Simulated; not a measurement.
## How CsSnI3 absorbs and reflects light

Wanted: where CsSnI3 starts to absorb, how strongly, and its refractive index. The cell comes from an older database entry, whose edges can differ from later determinations, mostly by under a per cent.

Program: an electronic-structure code. Level of theory: DFT, PBE, plane-wave PAW, default files, scalar-relativistic, independent-particle optical response without local fields. Results are calculated unless marked as measured.

The database entry behind the starting cell lists a temperature of 500 K, so it need not match the best structure at ambient conditions.

### 1. The starting structure

It takes space group Pm-3m (No. 221, cubic). Conventional cell: a = 6.206 Å, b = 6.206 Å, c = 6.206 Å, α = 90.00°, β = 90.00°, γ = 90.00°. Nearest to Cs lie 12 I at 4.39 Å. Nearest to I lie 2 Sn at 3.10 Å and 4 Cs at 4.39 Å. Nearest to Sn lie 6 I at 3.10 Å. Farther neighbours and most contacts between anions are not listed.

### 2. Ground state and bands

The self-consistent density comes first; it also tells whether there is a gap, which decides the occupations and the need for a Drude term.

This step: DFT, PBE, plane-wave PAW, default files, scalar-relativistic, ground state.

The input, input.yaml:

```yaml
crystal:
  lattice:
    - [6.2057, 0.0, 0.0]
    - [0.0, 6.2057, 0.0]
    - [0.0, 0.0, 6.2057]
  atoms:
    - { symbol: Cs, position: [0.0, 0.0, 0.0] }
    - { symbol: I, position: [0.5, 0.5, 0.0] }
    - { symbol: I, position: [0.5, 0.0, 0.5] }
    - { symbol: I, position: [0.0, 0.5, 0.5] }
    - { symbol: Sn, position: [0.5, 0.5, 0.5] }
kpoints:
  mp_grid: { grid: [4, 4, 4] }
  band_path:
    path:
      - [[0.0, 0.0, 0.0], [0.0, 0.5, 0.0], [0.5, 0.5, 0.0], [0.0, 0.0, 0.0], [0.5, 0.5, 0.5], [0.0, 0.5, 0.0]]
      - [[0.5, 0.5, 0.0], [0.5, 0.5, 0.5]]
    npoints: 8
scf:
  occupations: { method: fermi_dirac, width: 0.05 }
  n_extra_bands: 9
hamiltonian:
  xc: pbe
  pseudopotentials: { kind: paw }
output:
  forces: true
  stress: true
  populations: true
  write_bands: true
```

Launch:

```console
> dft run input.yaml --threads 4 --pin off --max-ram 8192MiB --backend cpu --events-out ev --progress --plain --runs-dir out
```

Numbers of over 12 decimals in the logs are rounded to 6 here.

Output:

```text
scf.n_extra_bands = 9 over 37 filled bands (N_el = 74.0): the run solves 46 bands
Engine: dft, x86_64-unknown-linux-gnu
Pseudopotentials: kind: paw
Pseudopotential: Cs, paw, valence charge 9, recommended cutoff 420 eV (normal), Cs.paw
Pseudopotential: I, paw, valence charge 17, recommended cutoff 420 eV (normal), I.paw
Pseudopotential: Sn, paw, valence charge 14, recommended cutoff 420 eV (normal), Sn.paw
Functional definition: PBE
  parameter kappa = 0.804
  parameter beta = 0.066725
  exchange = pbe_x(kappa = kappa, mu = beta*pi^2/3)
  correlation = pbe_c(beta = beta)
Crystal: 5 atoms, lattice volume = 238.986 Å³
Basis set: ecut = 420 eV, 4697 PW (Γ), exchange–correlation on 90×90×90 points (8 copies of the dense FFT grid, shifted against one another)
Bands: 46, of which v1, the nominal top of the filled ones, is band 37 counted from 1 (36 counted from 0)
Symmetry: 48 space group operations
Space group: Pm-3m (ITA 221), of the structure as read, at distance tolerance 6.2e-5 Å
k-points: 10 of 64
Non-local potential: Cs, projectors of the file, l = 0: 3, l = 1: 2, l = 2: 2, l = 3: 2
Non-local potential: I, projectors of the file, l = 0: 2, l = 1: 2, l = 2: 2, l = 3: 2
Non-local potential: Sn, projectors of the file, l = 0: 2, l = 1: 2, l = 2: 2, l = 3: 2
PAW form: soft (Blöchl's): semilocal exchange-correlation on the pseudo side does not see the compensation charge
PAW one-centre angular grid: Cs, 194 points (default); XC on 64 Gauss nodes
PAW one-centre angular grid: I, 590 points (default); XC on 64 Gauss nodes
PAW one-centre angular grid: Sn, 590 points (default); XC on 64 Gauss nodes
Initial density: superposition of atomic densities (neutral atoms: chi_scale 0, normalization atom), corrected by the library's trained network
Initial wavefunctions: pseudopotential atomic-orbital guess
Functional: x = pbe(κ = 0.804, μ = 0.219515), c = pbe(β = 0.066725)
SCF iter   1: F=—  HF=-34238.400354 eV  |F-HF|=—  |Δ(HF+E_count)|=         —  Δρ=8.75e-4  dr2=1.82e-3  ethr=1.77e-3  ⟨swp⟩=10.7  Hψ=2248  notcnv=0  defer=5
preconditioner: auto → Resta (q_TF=auto, 2.244 Å⁻¹)  ε∞=2.9  [insulator: Δε(μ)=0.313 eV  Ē_g=9.838 eV  σ=0.050 eV  W_gap=0.90  n_scr=32 (ndim 8)  ℏωp=13.6 eV  f_vac=0.147  D(μ)=0.09/eV (n_scr^D=0)  ε∞_Penn≈2.9]
SCF iter   2: F=—  HF=-34238.399578 eV  |F-HF|=—  |Δ(HF+E_count)|=   7.75e-4  Δρ=5.97e-4  dr2=7.73e-4  ethr=2.46e-6  ⟨swp⟩=3.0  Hψ=1081  notcnv=0  defer=15
SCF iter   3: F=—  HF=-34238.399715 eV  |F-HF|=—  |Δ(HF+E_count)|=   1.37e-4  Δρ=2.66e-4  dr2=1.94e-4  ethr=1.04e-6  ⟨swp⟩=3.0  Hψ=833  notcnv=0  defer=15
SCF iter   4: F=—  HF=-34238.399845 eV  |F-HF|=—  |Δ(HF+E_count)|=   1.30e-4  Δρ=8.36e-5  dr2=2.30e-5  ethr=2.63e-7  ⟨swp⟩=2.1  Hψ=630  notcnv=0  defer=15
SCF iter   5: F=—  HF=-34238.399834 eV  |F-HF|=—  |Δ(HF+E_count)|=   1.15e-5  Δρ=2.64e-5  dr2=1.78e-6  ethr=3.11e-8  ⟨swp⟩=2.1  Hψ=580  notcnv=0  defer=15
SCF iter   6: F=—  HF=-34238.399834 eV  |F-HF|=—  |Δ(HF+E_count)|=   1.99e-7  Δρ=9.19e-6  dr2=2.02e-7  ethr=2.41e-9  ⟨swp⟩=2.1  Hψ=652  notcnv=0  defer=15
SCF iter   7: F=-34238.399834 eV  HF=-34238.399834 eV  |F-HF|=5.44e-9  |Δ(HF+E_count)|=   1.19e-7  Δρ=1.74e-6  dr2=5.20e-9  ethr=1.35e-10  ⟨swp⟩=12.7  Hψ=2236  notcnv=0
SCF 1 converged in 7 iterations: F = -34238.399834 eV  dr2 = 5.20e-9
  greatest PAW one-centre occupation: 0.999 electrons in one spin orbital (limit 2), on the I atom at site 2 (counted from 0), in its partial waves of l = 2
NSCF: frozen V_eff on 50 k-points
SCF converged after 7 iterations
Free energy (F): -34238.399834 eV
Harris-Foulkes:  -34238.399834 eV  (|F-HF|=5.44e-9)
Internal energy: -34238.398825 eV  (E = F + TS)
E sigma→0 (E₀):  -34238.399329 eV
Entropy (-TS):   -0.001009 eV (-0.202 meV/atom)
Fermi energy:    5.438303 eV
--- Per-component energies (eV) ---
  E_band       = -1423.413783
  E_kinetic    = 892.940359
  E_local      = -8816.889014  (includes V_loc(G=0)·N_el)
  E_nonlocal   = -274.911628
  E_hartree    = 4501.653858
  E_xc         = -941.789407
  E_vxc        = -608.546840  (∫ρ·V_xc dr)
  E_paw        = -23647.840365  (= ΣΔE_a)
  E_vpaw       = -1619.308531  (= ΣTr[D̂ρ^β])
  E_aug_tail   = -0.000046  (compensation charges beyond the density's cutoff)
  E_ewald      = -5951.562581
  E_smearing   = -0.001009  (= −TS)
  E_closure    = 0.000000  (closes the sum)
  Σ components = -34238.399834   (vs F -34238.399834, Δ=0.00e0)
--- Forces (eV/Å), atoms counted from 1 ---
  atom   1  Cs    -0.00000000     0.00000000    -0.00000000
  atom   2  I      0.00000000    -0.00000000     0.00000000
  atom   3  I      0.00000000    -0.00000000     0.00000000
  atom   4  I      0.00000000     0.00000000     0.00000000
  atom   5  Sn     0.00000000     0.00000000     0.00000000
  max |Σ_I F_I| component: 1.22e-28 eV/Å
--- Stress (GPa, compression-positive) ---
        0.803173      -0.000000       0.000000
        0.000000       0.803173       0.000000
        0.000000       0.000000       0.803173
  P = ⅓ Tr σ = 0.8032 GPa (8.032 kbar)
--- Band table (eV; the first three rows and the last of 10) ---
  k-point 0: bands = [... 33 lower, 2.9635, 3.1233, 3.1233, 3.1233, 7.4867, 8.4124, 8.4124, 8.7453, ... 5 higher]
  k-point 1: bands = [... 33 lower, 2.8798, 3.0479, 3.0479, 3.1259, 8.0706, 8.1855, 8.7623, 8.9022, ... 5 higher]
  k-point 2: bands = [... 33 lower, 2.8015, 3.0006, 3.0006, 3.7310, 6.3908, 9.0308, 9.2236, 9.5000, ... 5 higher]
  k-point 9: bands = [... 33 lower, 3.5637, 3.5637, 3.5637, 5.3144, 5.6214, 5.6214, 5.6214, 8.2985, ... 5 higher]
--- Löwdin populations: 5 sites ---
  site symbol       q [e]
     0     Cs      8.2576
     1      I     17.3089
     2      I     17.3089
     3      I     17.3089
     4     Sn     13.6617
  spilling = 0.002082 (of n_electrons = 74.000000)
```

The job ended after 11 s (4 threads of Intel Xeon at 2.50GHz (Skylake/Cascade Lake), shared host; peak memory 0.77 GiB).

The column dr2 measures how far the density is from self-consistency, as an energy; F and HF (Harris–Foulkes) agree once it is small.

This step gave:

```
free energy                  : -34238.3998 eV
Fermi energy                 : 5.438 eV
gap by band count            : 0.3070 eV
electrons                    : 74
symmetry operations          : 48
pressure                     : 0.8032 GPa
volume                       : 239.0 Å³
gap on the path              : 0.3070 eV
least direct gap on the path : 0.3070 eV
```

There is a gap, 0.31 eV on the path, so no carriers' term is needed. The cell is left with a pressure of 0.8 GPa, as it stands unrelaxed at this level.

The electronic bands at the labelled points (eV, zero at the Fermi level; v1 is the highest filled band, c1 the lowest empty one):

| point | v4 | v3 | v2 | v1 | c1 | c2 | c3 | c4 |
| --- | --- | --- | --- | --- | --- | --- | --- | --- |
| Γ | -2.48 | -2.31 | -2.31 | -2.31 | 2.05 | 2.97 | 2.97 | 3.31 |
| halfway | -2.56 | -2.39 | -2.39 | -2.31 | 2.63 | 2.75 | 3.32 | 3.46 |
| X | -2.64 | -2.44 | -2.44 | -1.71 | 0.95 | 3.59 | 3.79 | 4.06 |
| halfway | -2.61 | -2.50 | -2.17 | -1.53 | 0.81 | 2.49 | 3.89 | 3.89 |
| M | -2.79 | -2.67 | -1.89 | -0.91 | 0.63 | 0.63 | 3.84 | 4.07 |
| halfway | -2.53 | -2.47 | -2.24 | -2.19 | 2.50 | 2.68 | 3.08 | 3.60 |
| Γ | -2.48 | -2.31 | -2.31 | -2.31 | 2.05 | 2.97 | 2.97 | 3.31 |
| halfway | -2.34 | -2.20 | -2.20 | -2.20 | 2.35 | 2.35 | 2.60 | 3.26 |
| R | -1.88 | -1.88 | -1.88 | -0.12 | 0.18 | 0.18 | 0.18 | 2.86 |
| halfway | -2.31 | -2.21 | -2.10 | -1.44 | 0.64 | 2.22 | 2.44 | 3.49 |
| X | -2.64 | -2.44 | -2.44 | -1.71 | 0.95 | 3.59 | 3.79 | 4.06 |
| jump to M | -2.79 | -2.67 | -1.89 | -0.91 | 0.63 | 0.63 | 3.84 | 4.07 |
| halfway | -2.22 | -2.22 | -1.88 | -0.80 | 0.43 | 0.43 | 2.23 | 3.33 |
| R | -1.88 | -1.88 | -1.88 | -0.12 | 0.18 | 0.18 | 0.18 | 2.86 |

[end of part 1 of 2]

[Logs are printed without paths, hosts, clocks, repeated set-up lines and the standing remarks that a program may print on its own settings, such as how far it seeks lower states.]

[Hosts, paths, dates, database ids (printed as entryN), source tags and the programs' standing remarks are cut or masked in the printed files.]
